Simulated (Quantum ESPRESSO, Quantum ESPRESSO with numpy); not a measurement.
## NaTlCl2 (invented, CuAu-ordered zincblende type): Seebeck coefficient, 600 K against p-type doping, fitted and tested on a withheld row

System: NaTlCl2 (invented, CuAu-ordered zincblende type), 1 Na, 1 Tl and 2 Cl in the cell, space group P-4m2. Cell as run: a = 4.550, b = 4.550, c = 6.444 Å, angles 90.0, 90.0, 90.0°, 4 atoms. From the study “Band extrema and thermoelectric coefficients of NaTlCl2 (invented, CuAu-ordered zincblende type)”.

Method: DFT LDA, scalar-relativistic, plane waves, GBRV ultrasoft pseudopotentials (Quantum ESPRESSO 7.5). Settings shared by all rows: cutoff 45 Ry. Semilocal functionals usually give gaps that are too small, and light masses that are too light along with them. Spin–orbit coupling is left out, which can shift and split bands of the heavier elements. The structure was built on a prototype and is not known to exist; its stability against other structures was not tested.

Mean of the diagonal.

The table, with one value held back:

| p-type doping (cm⁻³) | Seebeck coefficient, 600 K (μV/K) |
| --- | --- |
| 1.000e17 | 834.4 |
| 1.000e18 | 636.1 |
| 3.000e18 | 541.6 |
| 1.000e19 | 438.5 |
| 3.000e19 | ? |
| 1.000e20 | 248.4 |
| 3.000e20 | 170.4 |
| 1.000e21 | 111.0 |

Choose a law, fit it, and give the withheld Seebeck coefficient, 600 K (p-type doping = 3.000e19 cm⁻³).

**Law.** For a non-degenerate semiconductor the Seebeck coefficient moves by (k/e) ln 10 = 198 μV/K for each decade of carriers, a straight line in log10 n. Only rows with |S| over 200 μV/K (a picked bound, near the onset of degeneracy) and past any maximum of |S| are used. In symbols, S = c0 + c1 log10 n, with Seebeck coefficient, 600 K in μV/K.

**Fit.** Least squares on 5 rows: the means are 18.4954 for log10 n and 539.8 for the value; the sums about the means are Sxx = 5.00042 and Sxy = -977.841. So c1 = Sxy/Sxx = -195.552 and c0 = 539.8 − c1 × 18.4954 = 4156.61.

| p-type doping (cm⁻³) | log10 n | computed | fit | computed − fit |
| --- | --- | --- | --- | --- |
| 1.000e17 | 17 | 834.4 | 832.23 | 2.17 |
| 1.000e18 | 18 | 636.1 | 636.67 | -0.57 |
| 3.000e18 | 18.477 | 541.6 | 543.40 | -1.80 |
| 1.000e19 | 19 | 438.5 | 441.12 | -2.62 |
| 1.000e20 | 20 | 248.4 | 245.57 | 2.83 |

The slope is -196 μV/K a decade, 99 % of the non-degenerate 198.

**Prediction.** At p-type doping = 3.000e19 cm⁻³, log10 n = 19.477, so the law predicts 347.84 μV/K. The computed value is 345.8 μV/K, 2.04 below the prediction (0.6 % of it). The row lies between fitted rows, so this is an interpolation. The miss is about equal to the rms residual of the fit, 2.15.

Measured cost of this study's runs, whether or not they are used above (Quantum ESPRESSO's pw.x, LDA, NaTlCl2, 4 atoms, cutoff 45 Ry), all on 4 MPI ranks of Intel Xeon Platinum 8375C at 2.90GHz (Ice Lake), shared host:

| run | k-mesh | dense mesh | runs | wall time |
| --- | --- | --- | --- | --- |
| SCF | 4×4×4 | – | 1 | 14 s |
| cell relaxation | 6×6×4 | – | 1 | 4.2 min |
| SCF | 6×6×4 | – | 1 | 23 s |
| states at fixed density | 14×14×10 | 14×14×10 | 1 | 84 s |
| bands at fixed density | – | – | 4 | 9.6 to 96 s each |

Each time is that of one step. Some steps read the files of earlier runs, which need not all be listed here.

[Hosts, paths, dates, database ids (printed as entryN), source tags and the programs' standing remarks are cut or masked in the printed files.]
